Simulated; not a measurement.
# Barriers and T(E) in SiC/AlN/NbC, part 2 of 3

Is SiC/AlN/NbC a contact for electrons or for holes? The semiconductor is SiC zinc blende(111), undoped, with its far face capped by hydrogen, and the metal is NbC rock salt(111), with AlN wurtzite(0001) between them (whole bilayers). After relaxation the nearest pair at the metal is Nb–Al at 2.98 Å, at a slant. The common net has a side of 3.114 Å, which strains the semiconductor by +0.5 %, the layer between by -0.5 % and the metal by -2.1 %, against typed lattice constants near PBE's. The first steps treat the bulk crystals alone.

PBE DFT, plane waves, PAW files (the session's first sound run).

So far, transmission at the Fermi level (a spin, zone mean): step 5 (T(E) from the semiconductor into the metal, atomic planes …) 2.0e-5. Also channels of the lower lead: step 5 0.0278.

### Step 6. The contact's transmission, atomic planes in the barrier 8, gap between the electrodes 12.49 Å

System of this step: SiC/AlN/NbC. The cell holds 36 atoms: 13 C, 7 Si, 4 N, 4 Al, 7 Nb and 1 H. Its edges and angles: a = 3.114 Å, b = 3.114 Å, c = 59.024 Å, α = 90.0°, β = 90.0°, γ = 120.0°. Regions: left electrode, 14 atoms (7 C and 7 Si); barrier, 8 atoms (4 N and 4 Al); right electrode, 13 atoms (7 Nb and 6 C). Vacuum lies along c.

A thicker layer between them.

Input file input.yaml:

```yaml
crystal:
  lattice:
    - [3.114, 0.0, 0.0]
    - [-1.557, 2.6968031074, 0.0]
    - [0.0, 0.0, 59.0239311386]
  atoms:
    - { symbol: C, position: [0.66666667, 0.33333333, 0.1372324724] }
    - { symbol: Si, position: [0.0, 0.0, 0.1478819713] }
    - { symbol: C, position: [0.0, 0.0, 0.1800277269] }
    - { symbol: Si, position: [0.33333333, 0.66666667, 0.1906772258] }
    - { symbol: C, position: [0.33333333, 0.66666667, 0.2228229814] }
    - { symbol: Si, position: [0.66666667, 0.33333333, 0.2334724803] }
    - { symbol: C, position: [0.66666667, 0.33333333, 0.2656182359] }
    - { symbol: Si, position: [0.0, 0.0, 0.2762677348] }
    - { symbol: C, position: [0.0, 0.0, 0.3084134905] }
    - { symbol: Si, position: [0.33333333, 0.66666667, 0.3190629893] }
    - { symbol: C, position: [0.33333333, 0.66666667, 0.351208745] }
    - { symbol: Si, position: [0.66666667, 0.33333333, 0.3618582439] }
    - { symbol: C, position: [0.66666667, 0.33333333, 0.3943087726] }
    - { symbol: Si, position: [0.0, 0.0, 0.4040254347] }
    - { symbol: "N", position: [0.0, 0.0, 0.4348805785] }
    - { symbol: Al, position: [0.33333333, 0.66666667, 0.4460025469] }
    - { symbol: "N", position: [0.33333333, 0.66666667, 0.4777901363] }
    - { symbol: Al, position: [0.0, 0.0, 0.4889622302] }
    - { symbol: "N", position: [0.0, 0.0, 0.5207821377] }
    - { symbol: Al, position: [0.33333333, 0.66666667, 0.5319240795] }
    - { symbol: "N", position: [0.33333333, 0.66666667, 0.5637547773] }
    - { symbol: Al, position: [0.0, 0.0, 0.5754198647] }
    - { symbol: Nb, position: [0.33333333, 0.66666667, 0.615686205] }
    - { symbol: C, position: [0.66666667, 0.33333333, 0.636491464] }
    - { symbol: Nb, position: [0.0, 0.0, 0.6591721989] }
    - { symbol: C, position: [0.33333333, 0.66666667, 0.6813953827] }
    - { symbol: Nb, position: [0.66666667, 0.33333333, 0.7036185664] }
    - { symbol: C, position: [0.0, 0.0, 0.7258417501] }
    - { symbol: Nb, position: [0.33333333, 0.66666667, 0.7480649339] }
    - { symbol: C, position: [0.66666667, 0.33333333, 0.7702881176] }
    - { symbol: Nb, position: [0.0, 0.0, 0.7925113013] }
    - { symbol: C, position: [0.33333333, 0.66666667, 0.814734485] }
    - { symbol: Nb, position: [0.66666667, 0.33333333, 0.8369576688] }
    - { symbol: C, position: [0.0, 0.0, 0.8591808525] }
    - { symbol: Nb, position: [0.33333333, 0.66666667, 0.8814040362] }
    - { symbol: H, position: [0.66666667, 0.33333333, 0.1185959638] }
kpoints:
  mp_grid: { grid: [12, 12, 1] }
scf:
  occupations: { method: fermi_dirac, width: 0.1 }
  max_iter: 150
hamiltonian:
  xc: pbe
efield:
  axis: 3
  dipole_correction: true
output:
  transmission:
    kmesh: [18, 18]
    e_range: [-2.5, 2.5]
    de: 0.05
    leads: [[5, 7], [28, 30]]
  dos: { projected: true, e_range: [-6, 5], de: 0.05 }
  write_potential: true
  write_density: true
  volumetric_format: npy
```

Command:

```
$ dft run input.yaml --threads 4 --pin off --max-ram 10240MiB --backend cpu --events-out ev --progress --plain --runs-dir out
```

The job ended after 4.6 min (4 threads of Arm Neoverse V2, shared host; peak memory 2.6 GiB; 18 min of CPU time).

This step gave:

| Quantity | Value |
| --- | --- |
| free energy | -43299.6042 eV |
| Fermi energy | 9.996 eV |
| transmission at the Fermi level (a spin, zone mean) | 3.14e-6 |
| potential step in the lower lead | 124.7 meV |

One spin. Table of transmission, zone mean by energy, zero at the Fermi level:

```csv
energy (eV),"transmission, zone mean"
-2.50,1.1e-4
-2.35,1.2e-4
-2.25,1.2e-4
-2.10,1.4e-4
-1.95,1.6e-4
-1.80,2.1e-4
-1.70,1.3e-4
-1.55,7.4e-5
-1.40,0
-1.30,0
-1.15,0
-1.00,0
-0.90,0
-0.75,0
-0.60,0
-0.45,0
-0.35,0
-0.20,0
-0.05,1.4e-6
0.00,3.1e-6
0.05,3.9e-6
0.20,7.9e-6
0.35,2.3e-5
0.45,5.0e-5
0.60,1.8e-4
0.75,0.00137
0.90,0.0205
1.00,0.00363
1.15,0.00167
1.30,0.00195
1.40,0.00234
1.55,0.00335
1.70,0.00656
1.80,0.0113
1.95,0.0380
2.10,0.0778
2.15,0.0861
2.25,0.0487
2.35,0.0542
2.40,0.0767
2.50,0.0638
```

One spin. Table of open channels, zone mean by energy, zero at the Fermi level:

```csv
energy (eV),lower lead,upper lead
-2.50,0.972,0.704
-2.35,0.75,0.537
-2.25,0.657,0.426
-2.10,0.509,0.444
-1.95,0.398,0.315
-1.80,0.287,0.352
-1.70,0.157,0.333
-1.55,0.0401,0.404
-1.40,0,0.543
-1.30,0,0.562
-1.15,0,0.676
-1.00,0,0.787
-0.90,0,0.880
-0.75,0,0.917
-0.60,0,0.892
-0.45,0,1.08
-0.35,0,1.08
-0.20,0,1.15
-0.05,0.00926,1.17
0.00,0.0278,1.13
0.05,0.0278,1.17
0.20,0.0648,1.31
0.35,0.120,1.37
0.45,0.120,1.40
0.60,0.176,1.38
0.75,0.176,1.47
0.90,0.231,1.60
1.00,0.306,1.75
1.15,0.306,1.71
1.30,0.343,1.71
1.40,0.398,1.64
1.55,0.472,1.71
1.70,0.528,1.82
1.80,0.565,1.97
1.95,0.602,2.24
2.10,0.639,2.06
2.25,0.75,1.93
2.35,0.806,1.72
2.50,0.898,1.56
```

Transmission over k1 and k2. At 0.0000 eV from the Fermi level.

Ten even steps from '_' (0.00 × 1e-4) to '@' (1.64 × 1e-4):
```
__++______________++________________
____________________________________
____________________________________
____________________________________
____________________________________
____________________________________
____________________________________
____________________________________
@@++______________________________++
____________________________________
____________________________________
____________________________________
____________________________________
____________________________________
____________________________________
____________________________________
__________________++______________++
@@________________@@________________
```
Columns: k1 (b1) from -0.5 to 0.444; rows upwards: k2 (b2) from -0.5 to 0.444.

Projected DOS an atom over height of the atomic layer and energy from the Fermi level. Layers: H C Si C Si C Si C Si C Si C Si C Si N Al N Al N Al N Al Nb C Nb C Nb C Nb C Nb C Nb C Nb; projections on atoms miss part of the total, and the computed bands can run out at the top of the range; a column is the mean of 3 neighbouring layers, the last of those left over.

Ten even steps from '_' (0.00 states/eV) to '@' (1.70 states/eV), each cell a mean:
```
......__......::......::
..........__..--......::
....::..::........::..::
....::......::..==@@****
..__........::::====--++
____......::..--==**==##
__________..__::--++--**
______________::::--::==
______________--::--::--
______________....::..--
______________....::..==
________________......==
______________..____..--
______________--........
..::....______==..______
..--::::________........
::--::--..____::..::::--
..--::--::..::==------++
..--::--::--++++@@@@@@##
..--::----==----##****++
..::..::::++::::--::::::
::....::::==..::::::::::
```
Columns: height of the atomic layer (Å) from 7.94 to 50.7 (not evenly spaced); rows upwards: energy from the Fermi level (eV) from -6 to 5.

The semiconductor's channels close between -1.50 and -0.15 eV. In the worse lead the potential repeats within 125 meV, which the program flags as too much for a lead, so a field runs through the lead, as a polar stacking gives, or the lead is short. At one or more of this run's solves the program warned of density in the dipole ramp over its bound, where dipole, forces and levels can be off.

### Step 7. T(E) from the semiconductor into the metal, atomic planes in the barrier 12, gap between the electrodes 17.57 Å

System of this step: SiC/AlN/NbC. The cell holds 40 atoms: 13 C, 7 Si, 6 N, 6 Al, 7 Nb and 1 H. Its edges and angles: a = 3.114 Å, b = 3.114 Å, c = 64.098 Å, α = 90.0°, β = 90.0°, γ = 120.0°. Regions: left electrode, 14 atoms (7 C and 7 Si); barrier, 12 atoms (6 N and 6 Al); right electrode, 13 atoms (7 Nb and 6 C). Vacuum lies along c.

Input file input.yaml:

```yaml
crystal:
  lattice:
    - [3.114, 0.0, 0.0]
    - [-1.557, 2.6968031074, 0.0]
    - [0.0, 0.0, 64.0979021856]
  atoms:
    - { symbol: C, position: [0.66666667, 0.33333333, 0.1263691903] }
    - { symbol: Si, position: [0.0, 0.0, 0.136175678] }
    - { symbol: C, position: [0.0, 0.0, 0.1657767851] }
    - { symbol: Si, position: [0.33333333, 0.66666667, 0.1755832728] }
    - { symbol: C, position: [0.33333333, 0.66666667, 0.2051843799] }
    - { symbol: Si, position: [0.66666667, 0.33333333, 0.2149908676] }
    - { symbol: C, position: [0.66666667, 0.33333333, 0.2445919747] }
    - { symbol: Si, position: [0.0, 0.0, 0.2543984624] }
    - { symbol: C, position: [0.0, 0.0, 0.2839995695] }
    - { symbol: Si, position: [0.33333333, 0.66666667, 0.2938060571] }
    - { symbol: C, position: [0.33333333, 0.66666667, 0.3234071642] }
    - { symbol: Si, position: [0.66666667, 0.33333333, 0.3332136519] }
    - { symbol: C, position: [0.66666667, 0.33333333, 0.3630954063] }
    - { symbol: Si, position: [0.0, 0.0, 0.3720429004] }
    - { symbol: "N", position: [0.0, 0.0, 0.4004555601] }
    - { symbol: Al, position: [0.33333333, 0.66666667, 0.4106971167] }
    - { symbol: "N", position: [0.33333333, 0.66666667, 0.4399684099] }
    - { symbol: Al, position: [0.0, 0.0, 0.4502561242] }
    - { symbol: "N", position: [0.0, 0.0, 0.4795571771] }
    - { symbol: Al, position: [0.33333333, 0.66666667, 0.4898171261] }
    - { symbol: "N", position: [0.33333333, 0.66666667, 0.5191281152] }
    - { symbol: Al, position: [0.0, 0.0, 0.5294158295] }
    - { symbol: "N", position: [0.0, 0.0, 0.5587168824] }
    - { symbol: Al, position: [0.33333333, 0.66666667, 0.5689768314] }
    - { symbol: "N", position: [0.33333333, 0.66666667, 0.5982878205] }
    - { symbol: Al, position: [0.0, 0.0, 0.6090295031] }
    - { symbol: Nb, position: [0.33333333, 0.66666667, 0.6461083718] }
    - { symbol: C, position: [0.66666667, 0.33333333, 0.6652666925] }
    - { symbol: Nb, position: [0.0, 0.0, 0.6861520272] }
    - { symbol: C, position: [0.33333333, 0.66666667, 0.7066160303] }
    - { symbol: Nb, position: [0.66666667, 0.33333333, 0.7270800333] }
    - { symbol: C, position: [0.0, 0.0, 0.7475440364] }
    - { symbol: Nb, position: [0.33333333, 0.66666667, 0.7680080394] }
    - { symbol: C, position: [0.66666667, 0.33333333, 0.7884720425] }
    - { symbol: Nb, position: [0.0, 0.0, 0.8089360455] }
    - { symbol: C, position: [0.33333333, 0.66666667, 0.8294000486] }
    - { symbol: Nb, position: [0.66666667, 0.33333333, 0.8498640517] }
    - { symbol: C, position: [0.0, 0.0, 0.8703280547] }
    - { symbol: Nb, position: [0.33333333, 0.66666667, 0.8907920578] }
    - { symbol: H, position: [0.66666667, 0.33333333, 0.1092079422] }
kpoints:
  mp_grid: { grid: [12, 12, 1] }
scf:
  occupations: { method: fermi_dirac, width: 0.1 }
  max_iter: 150
hamiltonian:
  xc: pbe
efield:
  axis: 3
  dipole_correction: true
output:
  transmission:
    kmesh: [18, 18]
    e_range: [-2.5, 2.5]
    de: 0.05
    leads: [[5, 7], [32, 34]]
  dos: { projected: true, e_range: [-6, 5], de: 0.05 }
  write_potential: true
  write_density: true
  volumetric_format: npy
```

The job ended after 5.6 min (4 threads; peak memory 2.9 GiB).

One spin. Table of transmission, zone mean by energy, zero at the Fermi level:

```csv
energy (eV),"transmission, zone mean"
-2.400,6.2e-6
-2.200,6.4e-6
-2.000,7.1e-6
-1.800,9.4e-6
-1.600,2.9e-6
-1.400,0
-1.200,0
-1.000,0
-0.800,0
-0.600,0
-0.400,0
-0.200,0
0.000,1.2e-7
0.200,4.4e-7
0.400,2.4e-6
0.600,1.2e-5
0.800,1.9e-4
1.000,0.00112
1.200,2.6e-4
1.400,4.3e-4
1.600,8.4e-4
1.800,0.00234
2.000,0.0175
2.100,0.0396
2.200,0.0299
2.250,0.0491
2.400,0.0328
```

The semiconductor's channels close between -1.50 and -0.15 eV. In the worse lead the potential repeats within 124 meV, which the program flags as too much for a lead, so a field runs through the lead, as a polar stacking gives, or the lead is short. At one or more of this run's solves the program warned of density in the dipole ramp over its bound, where dipole, forces and levels can be off.

### Step 8. The series together

Times are for 4 threads of Arm Neoverse V2, shared host. The series side by side:

```csv
no.,gap between the electrodes (Å),potential step in the lower lead (meV),time,memory (GiB)
1,7.42,126.8,3.3 min,2.2
2,12.49,124.7,4.6 min,2.6
3,17.57,124,5.6 min,2.9
```

The runs together. Transmission, zone mean against energy, zero at the Fermi level:

```csv
energy (eV),7.42,12.49,17.57
-2.400,0.00435,1.2e-4,6.2e-6
-2.200,0.00477,1.3e-4,6.4e-6
-2.000,0.00706,1.5e-4,7.1e-6
-1.800,0.00583,2.1e-4,9.4e-6
-1.600,0.00294,8.6e-5,2.9e-6
-1.400,0,0,0
-1.200,0,0,0
-1.000,0,0,0
-0.800,0,0,0
-0.600,0,0,0
-0.400,0,0,0
-0.200,0,0,0
0.000,2.0e-5,3.1e-6,1.2e-7
0.200,5.0e-5,7.9e-6,4.4e-7
0.400,6.1e-4,3.5e-5,2.4e-6
0.600,0.00286,1.8e-4,1.2e-5
0.800,0.0748,0.00414,1.9e-4
1.000,0.0198,0.00363,0.00112
1.200,0.0171,0.00165,2.6e-4
1.400,0.0208,0.00234,4.3e-4
1.600,0.0405,0.00557,8.4e-4
1.800,0.0564,0.0113,0.00234
2.000,0.0915,0.0467,0.0175
2.100,0.111,0.0778,0.0396
2.150,0.0899,0.0861,0.0302
2.200,0.109,0.0721,0.0299
2.250,0.102,0.0487,0.0491
2.350,0.111,0.0542,0.0350
2.400,0.0959,0.0767,0.0328
```

(Part 2 of 3 ends here.)

[Logs are printed without paths, hosts, clocks, repeated set-up lines and the standing remarks that a program may print on its own settings, such as how far it seeks lower states.]

[Hosts, paths, dates, database ids (printed as entryN), source tags and the programs' standing remarks are cut or masked in the printed files.]
